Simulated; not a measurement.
# Heat carried by phonons in Ac2O3 (P-3m1)

Aim: the lattice thermal conductivity of Ac2O3 against temperature, and which phonons carry it.

Main program and level: unnamed code; DFT LDA, scalar-relativistic, plane waves, PAW.

The database entry behind the starting cell is an old determination (1949), so it need not match the best structure at ambient conditions.

**1. Starting point**

It takes space group P-3m1 (No. 164, trigonal). The conventional cell has a = 4.080 Å, b = 4.080 Å, c = 6.300 Å, α = 90.00°, β = 90.00°, γ = 120.00°. Ac has 7 O at 2.49 to 2.78 Å nearest. Nearest to O lie 6 Ac at 2.78 Å. Nearest to O lie 4 Ac at 2.49 to 2.50 Å. Farther neighbours and most contacts between anions are not listed.

**2. Probe on a coarse mesh**

A cheap single point shows whether the cell is a metal or an insulator and how far it is from rest; that sets the k-mesh and the occupations of what follows.

File input.yaml:

```yaml
crystal:
  lattice:
    - [4.08, 0.0, 0.0]
    - [-2.04, 3.5333836474, 0.0]
    - [0.0, 0.0, 6.3]
  atoms:
    - { symbol: Ac, position: [0.3333333333, 0.6666666667, 0.235] }
    - { symbol: Ac, position: [0.6666666667, 0.3333333333, 0.765] }
    - { symbol: O, position: [0.0, 0.0, 0.0] }
    - { symbol: O, position: [0.3333333333, 0.6666666667, 0.63] }
    - { symbol: O, position: [0.6666666667, 0.3333333333, 0.37] }
kpoints:
  mp_grid: { grid: [6, 6, 4] }
hamiltonian:
  xc: lda
scf:
  occupations: { method: gaussian, width: 0.1 }
output:
  forces: true
  stress: true
  eigenvalues: true
```

Run with:

```bash
dft run input.yaml --threads 18 --pin off --max-ram 92160MiB --backend cuda --events-out ev --progress --plain --runs-dir out
```

Numbers of over 12 decimals in the logs are rounded to 6 here.

The log of the run:

```text
Engine: dft, aarch64-unknown-linux-gnu
Pseudopotentials: kind: paw
Pseudopotential: Ac, paw, valence charge 21, recommended cutoff 590 eV (normal), Ac.paw
Pseudopotential: O, paw, valence charge 6, recommended cutoff 420 eV (normal), O.paw
Functional definition: SPW92
  exchange = slater_x
  correlation = pw_c
device memory: the entry about to start is reckoned to put 2.1 GiB on a device that reports 182.5 GiB free
GPU FFT provider: cuFFT
GPU libraries: cuBLAS 13.8.1, cuFFT 12.4.0, cuSOLVER 12.3.2
GPU matrix products: emulated (plane waves: as basis.precision tells), large ones in fixed point in workspaces of 1.00 GiB
Crystal: 5 atoms, lattice volume = 90.822 Å³
Basis set: ecut = 590 eV, 2917 PW (Γ)
Bands: 36, of which v1, the nominal top of the filled ones, is band 30 counted from 1 (29 counted from 0)
Symmetry: 12 space group operations
Space group: P-3m1 (ITA 164), of the structure as read, at distance tolerance 4.5e-5 Å
k-points: 24 of 144
Non-local potential: Ac, projectors of the file, l = 0: 3, l = 1: 3, l = 2: 3, l = 3: 3
Non-local potential: O, projectors of the file, l = 0: 2, l = 1: 2, l = 2: 1
PAW form: soft (Blöchl's): semilocal exchange-correlation on the pseudo side does not see the compensation charge
PAW frozen core: Ac, regenerated for the run's functional, and the local potential with it (the file was generated under x = pbe(κ = 0.804, μ = 0.219515), c = pbe(β = 0.066725))
PAW frozen core: O, regenerated for the run's functional, and the local potential with it (the file was generated under x = pbe(κ = 0.804, μ = 0.219515), c = pbe(β = 0.066725))
PAW one-centre angular grid: Ac, 590 points (default); XC on 64 Gauss nodes
PAW one-centre angular grid: O, 110 points (default); XC on 64 Gauss nodes
Initial density: superposition of atomic densities (chi_scale 0.1, normalization cell, long waves kept (reshape's long-wave potential 0.07 eV rms))
Initial wavefunctions: pseudopotential atomic-orbital guess
GPU buffer pool allocated for 96000 grid points (all kernels)
GPU transforms: local potential and band sums: pruned to the plane-wave sphere, on 36×36×50
Functional: x = slater, c = lda
SCF iter   1: F=—  HF=-33029.772965 eV  |F-HF|=—  |Δ(HF+E_count)|=         —  Δρ=9.95e-2  dr2=9.22e0  ethr=3.10e-3  ⟨swp⟩=14.9  Hψ=5478  notcnv=0
preconditioner: auto → Resta (q_TF=auto, 2.546 Å⁻¹)  ε∞=4.6  [insulator: Δε(μ)=2.138 eV  Ē_g=12.333 eV  σ=0.100 eV  W_gap=1.00  n_scr=22 (ndim 8)  ℏωp=23.4 eV  f_vac=0.000  D(μ)=0.00/eV (n_scr^D=0)  ε∞_Penn≈4.6]
SCF iter   2: F=—  HF=-33027.941784 eV  |F-HF|=—  |Δ(HF+E_count)|=    1.83e0  Δρ=4.15e-2  dr2=1.84e0  ethr=3.10e-3  ⟨swp⟩=4.9  Hψ=2070  notcnv=0  defer=24
SCF iter   3: F=—  HF=-33027.573773 eV  |F-HF|=—  |Δ(HF+E_count)|=   3.68e-1  Δρ=1.85e-2  dr2=4.87e-1  ethr=3.06e-3  ⟨swp⟩=2.5  Hψ=1201  notcnv=0  defer=24
SCF iter   4: F=—  HF=-33027.416337 eV  |F-HF|=—  |Δ(HF+E_count)|=   1.57e-1  Δρ=6.07e-3  dr2=5.19e-2  ethr=8.12e-4  ⟨swp⟩=4.2  Hψ=1706  notcnv=0  defer=24
SCF iter   5: F=—  HF=-33027.408491 eV  |F-HF|=—  |Δ(HF+E_count)|=   7.85e-3  Δρ=4.62e-3  dr2=1.90e-2  ethr=8.65e-5  ⟨swp⟩=2.3  Hψ=1575  notcnv=0  defer=24
SCF iter   6: F=—  HF=-33027.405606 eV  |F-HF|=—  |Δ(HF+E_count)|=   2.89e-3  Δρ=1.06e-3  dr2=9.40e-4  ethr=3.17e-5  ⟨swp⟩=2.0  Hψ=1225  notcnv=0
automatic band count: iteration 6 solves 35 bands in place of 36: the levels show a gap, and the empty bands left out lie too high to hold charge; the band table lists the bands solved (type scf.n_extra_bands for more)
SCF iter   7: F=—  HF=-33027.405906 eV  |F-HF|=—  |Δ(HF+E_count)|=   3.01e-4  Δρ=2.06e-4  dr2=4.83e-5  ethr=1.57e-6  ⟨swp⟩=2.0  Hψ=1006  notcnv=0
SCF iter   8: F=—  HF=-33027.406081 eV  |F-HF|=—  |Δ(HF+E_count)|=   1.75e-4  Δρ=5.50e-5  dr2=2.78e-6  ethr=8.04e-8  ⟨swp⟩=2.1  Hψ=1283  notcnv=0
SCF iter   9: F=—  HF=-33027.406082 eV  |F-HF|=—  |Δ(HF+E_count)|=   9.10e-7  Δρ=1.30e-5  dr2=1.20e-7  ethr=4.63e-9  ⟨swp⟩=2.8  Hψ=1635  notcnv=0
SCF iter  10: F=-33027.406082 eV  HF=-33027.406082 eV  |F-HF|=7.28e-10  |Δ(HF+E_count)|=   3.25e-9  Δρ=1.86e-6  dr2=2.78e-9  ethr=1.67e-10  ⟨swp⟩=10.0  Hψ=4686  notcnv=0
SCF 1 converged in 10 iterations: F = -33027.406082 eV  dr2 = 2.78e-9
  greatest PAW one-centre occupation: 0.994 electrons in one spin orbital (limit 2), on the Ac atom at site 0 (counted from 0), in its partial waves of l = 2
SCF converged after 10 iterations
Free energy (F): -33027.406082 eV
Harris-Foulkes:  -33027.406082 eV  (|F-HF|=7.28e-10)
Internal energy: -33027.406082 eV  (E = F + TS)
E sigma→0 (E₀):  -33027.406082 eV
Fermi energy:    13.436658 eV
--- Per-component energies (eV) ---
  E_band       = -1107.285344
  E_kinetic    = 1320.122346
  E_local      = -7005.854893  (includes V_loc(G=0)·N_el)
  E_nonlocal   = 1427.750312
  E_hartree    = 2437.142140
  E_xc         = -1447.991965
  E_vxc        = -735.123947  (∫ρ·V_xc dr)
  E_paw        = -23035.077099  (= ΣΔE_a)
  E_vpaw       = -988.465728  (= ΣTr[D̂ρ^β])
  E_aug_tail   = 0.002052  (compensation charges beyond the density's cutoff)
  E_ewald      = -6724.508933
  E_core_change = 1.009959  (= ΣΔE_core)
  E_smearing   = -0.000000  (= −TS)
  E_closure    = -0.000000  (closes the sum)
  Σ components = -33027.406082   (vs F -33027.406082, Δ=0.00e0)
--- Forces (eV/Å), atoms counted from 1 ---
  atom   1  Ac     0.00000000    -0.00000000     1.83240919
  atom   2  Ac     0.00000000     0.00000000    -1.83240919
  atom   3  O      0.00000000     0.00000000     0.00000000
  atom   4  O     -0.00000000    -0.00000000     0.91837238
  atom   5  O      0.00000000     0.00000000    -0.91837238
  max |Σ_I F_I| component: 3.70e-17 eV/Å
--- Stress (GPa, compression-positive) ---
       -6.574833       0.000000       0.000000
       -0.000000      -6.574833       0.000000
        0.000000       0.000000      -7.639194
  P = ⅓ Tr σ = -6.9296 GPa (-69.296 kbar)
--- Band table (eV; the first three rows and the last of 24) ---
  k-point 0: bands = [... 26 lower, 9.8099, 11.0154, 11.0154, 11.4617, 15.1867, 16.2447, 16.2447, 17.0583, ... 1 higher]
  k-point 1: bands = [... 26 lower, 10.1086, 11.0030, 11.0030, 11.0179, 15.8238, 16.3723, 16.3723, 17.0330, ... 1 higher]
  k-point 2: bands = [... 26 lower, 10.3896, 10.4872, 10.9978, 10.9978, 16.5116, 16.5116, 16.7522, 17.1291, ... 1 higher]
  k-point 23: bands = [... 26 lower, 10.9913, 11.1484, 11.1484, 11.6345, 16.4540, 16.7323, 17.0694, 17.0694, ... 1 higher]
```

Elapsed: 2.5 s, on 1 × NVIDIA GB200 with 18 threads of Arm Neoverse V2, shared host; peak memory 1.2 GiB; 2.9 s of CPU time.

Numbers from this step:

```yaml
pressure: -6.930 GPa
gap_on_the_k_mesh: 3.253 eV
volume_per_atom: 18.16 Å³/atom
```

Force by atom:

```tsv
atom	x (eV/Å)	y (eV/Å)	z (eV/Å)	size
Ac1	0.00	0.00	1.83	1.83
Ac2	0.00	0.00	-1.83	1.83
O3	0.00	0.00	0.00	0.00
O4	0.00	0.00	0.92	0.92
O5	0.00	0.00	-0.92	0.92
```

The start is under -6.9 GPa at this level and looks like an insulator or semiconductor on this mesh.

**3. Relaxing at the given volume, occupations Gaussian, smearing width 0.1 eV**

The volume is kept at the value of the database entry, while shape and atoms relax.

input.yaml: that of step 2 with these lines changed.

```diff
@@ -21 +21,6 @@
   eigenvalues: true
+relax:
+  adjacent_minimum: "off"
+  f_tol: 0.05
+  max_steps: 80
+  cell: { stress_tol: 0.5, fix: [volume] }
```

The log of the run:

```text
[...]
Crystal: 5 atoms, lattice volume = 90.822 Å³
Basis set: ecut = 590 eV, 2917 PW (Γ)
Bands: 36, of which v1, the nominal top of the filled ones, is band 30 counted from 1 (29 counted from 0)
Symmetry: 12 space group operations
[...]
k-points: 24 of 144
[...]
SCF iter   1: F=—  HF=-33029.772964 eV  |F-HF|=—  |Δ(HF+E_count)|=         —  Δρ=9.95e-2  dr2=9.22e0  ethr=3.10e-3  ⟨swp⟩=14.9  Hψ=5481  notcnv=0
[...]
SCF iter   2: F=—  HF=-33027.941783 eV  |F-HF|=—  |Δ(HF+E_count)|=    1.83e0  Δρ=4.15e-2  dr2=1.84e0  ethr=3.10e-3  ⟨swp⟩=4.9  Hψ=2069  notcnv=0  defer=24
[...]
SCF iter  10: F=-33027.406082 eV  HF=-33027.406082 eV  |F-HF|=7.20e-10  |Δ(HF+E_count)|=   3.26e-9  Δρ=1.86e-6  dr2=2.77e-9  ethr=1.67e-10  ⟨swp⟩=17.0  Hψ=5279  notcnv=0
SCF 1 converged in 10 iterations: F = -33027.406082 eV  dr2 = 2.77e-9
[...]
relax step   1: F+E_penalty+E_count = -33027.40608190 eV  Δ(F+E_penalty+E_count) = +0.000e0 eV  max|allowed force component| = 1.832e0 eV/Å  Δτ_max = 0.0000 Å  P = -6.930 GPa  Ω = 90.822 Å³  fix = [volume]  reactions: volume -6.930 GPa  (10 SCF iters, dr2 threshold 1.00e-7 eV, accepted)
[...]
Basis set: ecut = 590 eV, 2935 PW (Γ)
[...]
iter 1 solved again at ethr=2.44e-3 eV; its pass at ethr=3.10e-3 eV (dr2=1.47e0 eV) is discarded
[...]
SCF iter   2: F=—  HF=-33027.351467 eV  |F-HF|=—  |Δ(HF+E_count)|=   3.24e-1  Δρ=1.59e-2  dr2=2.18e-1  ethr=2.44e-3  ⟨swp⟩=3.8  Hψ=1445  notcnv=0
[...]
SCF iter   8: F=-33027.283574 eV  HF=-33027.283574 eV  |F-HF|=1.94e-8  |Δ(HF+E_count)|=   1.10e-6  Δρ=1.15e-5  dr2=1.43e-7  ethr=8.33e-10  ⟨swp⟩=14.0  Hψ=5477  notcnv=0
SCF 2 converged in 8 iterations: F = -33027.283574 eV  dr2 = 1.43e-7
[...]
relax step   2: F+E_penalty+E_count = -33027.28357385 eV  Δ(F+E_penalty+E_count) = +1.225e-1 eV  max|allowed force component| = 2.726e0 eV/Å  Δτ_max = 0.1912 Å  P = -0.485 GPa  Ω = 90.822 Å³  energy of the carried Pulay correction = -9.218e-19 eV  fix = [volume]  (8 SCF iters, dr2 threshold 5.00e-7 eV, rejected (line search))
[...]
relax step   3: F+E_penalty+E_count = -33027.60900501 eV  Δ(F+E_penalty+E_count) = -2.029e-1 eV  max|allowed force component| = 9.826e-2 eV/Å  Δτ_max = 0.0755 Å  P = -4.940 GPa  Ω = 90.822 Å³  energy of the carried Pulay correction = -2.766e-18 eV  fix = [volume]  reactions: volume -4.940 GPa  (9 SCF iters, accepted)
[...]
relax step   4: F+E_penalty+E_count = -33027.61292346 eV  Δ(F+E_penalty+E_count) = -3.918e-3 eV  max|allowed force component| = 9.907e-2 eV/Å  Δτ_max = 0.0053 Å  P = -4.725 GPa  Ω = 90.822 Å³  energy of the carried Pulay correction = -9.218e-19 eV  fix = [volume]  reactions: volume -4.725 GPa  (6 SCF iters, dr2 threshold 5.00e-7 eV, accepted)
[...]
relax step   5: F+E_penalty+E_count = -33027.61613056 eV  Δ(F+E_penalty+E_count) = -3.207e-3 eV  max|allowed force component| = 6.611e-2 eV/Å  Δτ_max = 0.0017 Å  P = -4.510 GPa  Ω = 90.822 Å³  fix = [volume]  reactions: volume -4.510 GPa  (6 SCF iters, dr2 threshold 5.00e-7 eV, accepted)
[...]
relax step   6: F+E_penalty+E_count = -33027.61701353 eV  Δ(F+E_penalty+E_count) = -8.830e-4 eV  max|allowed force component| = 4.659e-3 eV/Å  Δτ_max = 0.0107 Å  P = -4.589 GPa  Ω = 90.822 Å³  energy of the carried Pulay correction = +1.844e-18 eV  fix = [volume]  reactions: volume -4.589 GPa  (6 SCF iters, dr2 threshold 2.73e-7 eV, accepted)
[...]
SCF 7 converged in 4 iterations: F = -33027.617014 eV  dr2 = 3.61e-10
relax step   7: F+E_penalty+E_count = -33027.61701406 eV  Δ(F+E_penalty+E_count) = -5.375e-7 eV  max|allowed force component| = 4.836e-3 eV/Å  Δτ_max = 0.0000 Å  P = -4.589 GPa  Ω = 90.822 Å³  fix = [volume]  reactions: volume -4.589 GPa  stress off target by 9.74e-3 GPa on what of the cell is left free  SCF on the basis re-selected at this cell (its energy is not comparable with the rows above)  (4 SCF iters)
basis re-selected at this cell: Δ(F+E_penalty+E_count) = -5.375e-7 eV, ΔP = +0.000 GPa vs the last step (what re-selecting the basis moved, of the pressure what is left beyond the Pulay correction that the steps carried, after the strain that the cell walked since its last selection, with what the two solves' SCF thresholds leave and, on support functions, any second-order correction that the steps lacked; it is no m [...]
SCF converged after 4 iterations
Free energy (F): -33027.617014 eV
[...]
Internal energy: -33027.617014 eV  (E = F + TS)
E sigma→0 (E₀):  -33027.617014 eV
Fermi energy:    13.304118 eV
[...]
--- Forces (eV/Å), atoms counted from 1 ---
  atom   1  Ac     0.00000000    -0.00000000    -0.00483558
  atom   2  Ac     0.00000000     0.00000000     0.00483558
  atom   3  O      0.00000000     0.00000000     0.00000000
  atom   4  O     -0.00000000    -0.00000000    -0.00332087
  atom   5  O      0.00000000     0.00000000     0.00332087
  max |Σ_I F_I| component: 9.25e-18 eV/Å
--- Stress (GPa, compression-positive) ---
       -4.593425       0.000000       0.000000
        0.000000      -4.593425      -0.000000
        0.000000      -0.000000      -4.578813
  P = ⅓ Tr σ = -4.5886 GPa (-45.886 kbar)
--- Band table (eV; the first three rows and the last of 24) ---
  k-point 0: bands = [... 26 lower, 9.7099, 11.1126, 11.1126, 11.3373, 15.0013, 16.6596, 16.6596, 16.8860, ... 2 higher]
  k-point 1: bands = [... 26 lower, 10.1035, 10.9568, 11.1777, 11.1777, 15.5892, 16.8247, 16.8247, 17.0711, ... 2 higher]
  k-point 2: bands = [... 26 lower, 10.2605, 10.5726, 11.2482, 11.2482, 16.4243, 17.0230, 17.0230, 17.0884, ... 2 higher]
  k-point 23: bands = [... 26 lower, 11.2595, 11.3469, 11.3469, 11.3903, 15.8866, 16.9774, 17.4594, 17.4594, ... 2 higher]
--- Relaxed structure (6 steps of the walk, 5 accepted, 1 SCFs on fresh bases) ---
  F+E_penalty+E_count = -33027.61701406 eV   max|allowed force component| = 4.836e-3 eV/Å   (the final SCF, on the basis selected at the relaxed cell)
  cell:  # Å, volume = 90.8221 Å³
    - [4.072950, 0.0, 0.0]
    - [-2.036475, 3.527278, 0]
    - [0.0, 0, 6.321829]
  atoms:
    - { symbol: Ac, position: [0.333333, 0.666667, 0.246970] }
    - { symbol: Ac, position: [0.666667, 0.333333, 0.753030] }
    - { symbol: O, position: [0, 0, 0] }
    - { symbol: O, position: [0.333333, 0.666667, 0.642637] }
    - { symbol: O, position: [0.666667, 0.333333, 0.357363] }
```

Wall time 6.1 s (1 × NVIDIA GB200 with 18 threads); peak memory 1.2 GiB.

Step by step:

```tsv
step	energy less that of the first step (eV)	largest force component (eV/Å)	pressure (GPa)	volume (Å³)
1	0.0000	1.8324	-6.93	90.82
2	0.1225	2.7257	-0.48	90.82
3	-0.2029	0.0983	-4.94	90.82
4	-0.2068	0.0991	-4.72	90.82
5	-0.2100	0.0661	-4.51	90.82
6	-0.2109	0.0047	-4.59	90.82
7*	-0.2109	0.0048	-4.59	90.82
```

Relaxation steps marked * repeat the geometry before them on a plane-wave basis chosen anew for their cell, so energy and pressure can jump there. Relaxation step 2 was tried and not accepted.

The run keeps the 12 symmetry operations that it works with, so distortions that break them were not tested.

```tsv
conventional cell, symmetrised	before	after	change
a (Å)	4.080	4.073	-0.2 %
b (Å)	4.080	4.073	-0.2 %
c (Å)	6.300	6.322	+0.3 %
volume (Å³/atom)	18.16	18.16	-0.0 %
```

The atoms that moved most (Å, as changes of fractional coordinates times the final cell):

```tsv
atom	dx	dy	dz	length
O4	0.000	0.000	0.080	0.080
O5	0.000	0.000	-0.080	0.080
Ac1	0.000	0.000	0.076	0.076
Ac2	0.000	0.000	-0.076	0.076
```

This step gave:

```yaml
pressure: -4.589 GPa
gap_on_the_k_mesh: 3.401 eV
```

The static pressure at this volume is -4.6 GPa, so this functional's own equilibrium cell is smaller.

**4. Relaxing at the given volume, occupations Gaussian, smearing width 0.02 eV**

The volume is kept at the value of the database entry, while shape and atoms relax.

File input.yaml:

```yaml
crystal:
  lattice:
    - [4.0729498195, 0.0, 0.0]
    - [-2.0364749098, 3.527278012, 0.0]
    - [0.0, 0.0, 6.3218291806]
  atoms:
    - { symbol: Ac, position: [0.3333333333, 0.6666666667, 0.246970132] }
    - { symbol: Ac, position: [0.6666666667, 0.3333333333, 0.753029868] }
    - { symbol: O, position: [0.0, 0.0, 0.0] }
    - { symbol: O, position: [0.3333333333, 0.6666666667, 0.6426366873] }
    - { symbol: O, position: [0.6666666667, 0.3333333333, 0.3573633127] }
kpoints:
  mp_grid: { grid: [6, 6, 4] }
hamiltonian:
  xc: lda
scf:
  occupations: { method: gaussian, width: 0.02 }
output:
  forces: true
  stress: true
  eigenvalues: true
relax:
  adjacent_minimum: "off"
  f_tol: 0.005
  max_steps: 80
  cell: { stress_tol: 0.05, fix: [volume] }
```

The log of the run:

```text
[...]
GPU FFT provider: cuFFT
GPU libraries: cuBLAS 13.8.1, cuFFT 12.4.0, cuSOLVER 12.3.2
[...]
Crystal: 5 atoms, lattice volume = 90.822 Å³
Basis set: ecut = 590 eV, 2917 PW (Γ)
Bands: 36, of which v1, the nominal top of the filled ones, is band 30 counted from 1 (29 counted from 0)
Symmetry: 12 space group operations
[...]
k-points: 24 of 144
[...]
cell:  # Å, volume = 90.8221 Å³
    - [4.072950, 2.8867678249611027e-11, 0.0]
    - [-2.036475, 3.527278, 0.0]
    - [0.0, 0.0, 6.3218291806]
  atoms:
    - { symbol: Ac, position: [0.333333, 0.666667, 0.246970] }
    - { symbol: Ac, position: [0.666667, 0.333333, 0.753030] }
    - { symbol: O, position: [0.0, 0.0, 0.0] }
    - { symbol: O, position: [0.333333, 0.666667, 0.6426366873] }
    - { symbol: O, position: [0.666667, 0.333333, 0.357363] }
[key lines of the parts left out:]
SCF converged after 5 iterations
Free energy (F): -33027.617014 eV
Fermi energy:    13.300991 eV
P = ⅓ Tr σ = -4.5885 GPa (-45.885 kbar)
```

Run time: 2.5 s. Hardware: 1 × NVIDIA GB200 with 18 threads; peak memory 1.2 GiB.

Little changed from the start: no atom moved by 0.005 Å and no cell edge by 0.1 %.

The static pressure at this volume is -4.6 GPa, so this functional's own equilibrium cell is smaller.

**5. Relaxing at the given volume, occupations fixed**

The volume is kept at the value of the database entry, while shape and atoms relax.

input.yaml: that of step 4 with these lines changed.

```diff
@@ -16,3 +16,3 @@
 scf:
-  occupations: { method: gaussian, width: 0.02 }
+  occupations: { method: fixed }
 output:
@@ -23,4 +23,4 @@
   adjacent_minimum: "off"
-  f_tol: 0.005
-  max_steps: 80
-  cell: { stress_tol: 0.05, fix: [volume] }
+  f_tol: 0.001
+  max_steps: 60
+  cell: { stress_tol: 0.01, fix: [volume] }
```

The log of the run:

```text
[...]
Crystal: 5 atoms, lattice volume = 90.822 Å³
Basis set: ecut = 590 eV, 2917 PW (Γ)
Bands: 36, of which v1, the nominal top of the filled ones, is band 30 counted from 1 (29 counted from 0)
Symmetry: 12 space group operations
[...]
k-points: 24 of 144
[...]
cell:  # Å, volume = 90.8221 Å³
    - [4.072737, 2.8866171583408343e-11, 0]
    - [-2.036369, 3.527094, 0]
    - [0, 0, 6.322489]
  atoms:
    - { symbol: Ac, position: [0.333333, 0.666667, 0.246947] }
    - { symbol: Ac, position: [0.666667, 0.333333, 0.753053] }
    - { symbol: O, position: [0, 0, 0] }
    - { symbol: O, position: [0.333333, 0.666667, 0.642574] }
    - { symbol: O, position: [0.666667, 0.333333, 0.357426] }
[key lines of the parts left out:]
SCF converged after 4 iterations
Free energy (F): -33027.617017 eV
Fermi energy:    11.601407 eV
P = ⅓ Tr σ = -4.5915 GPa (-45.915 kbar)
```

Wall time 3.7 s (1 × NVIDIA GB200 with 18 threads); peak memory 1.2 GiB.

Little changed from the start: no atom moved by 0.005 Å and no cell edge by 0.1 %.

The static pressure at this volume is -4.6 GPa, so this functional's own equilibrium cell is smaller.

[end of part 1 of 3]

[Logs are printed without paths, hosts, clocks, repeated set-up lines and the standing remarks that a program may print on its own settings, such as how far it seeks lower states.]

[Hosts, paths, dates, database ids (printed as entryN), source tags and the programs' standing remarks are cut or masked in the printed files.]

[A step with changed settings may run another functional than the one named; its input shows which.]

[Pressures of single members of a volume series are the stress at the run's cutoff; with an incomplete basis they can lie off −dE/dV of the same runs, and they are not shown converged.]
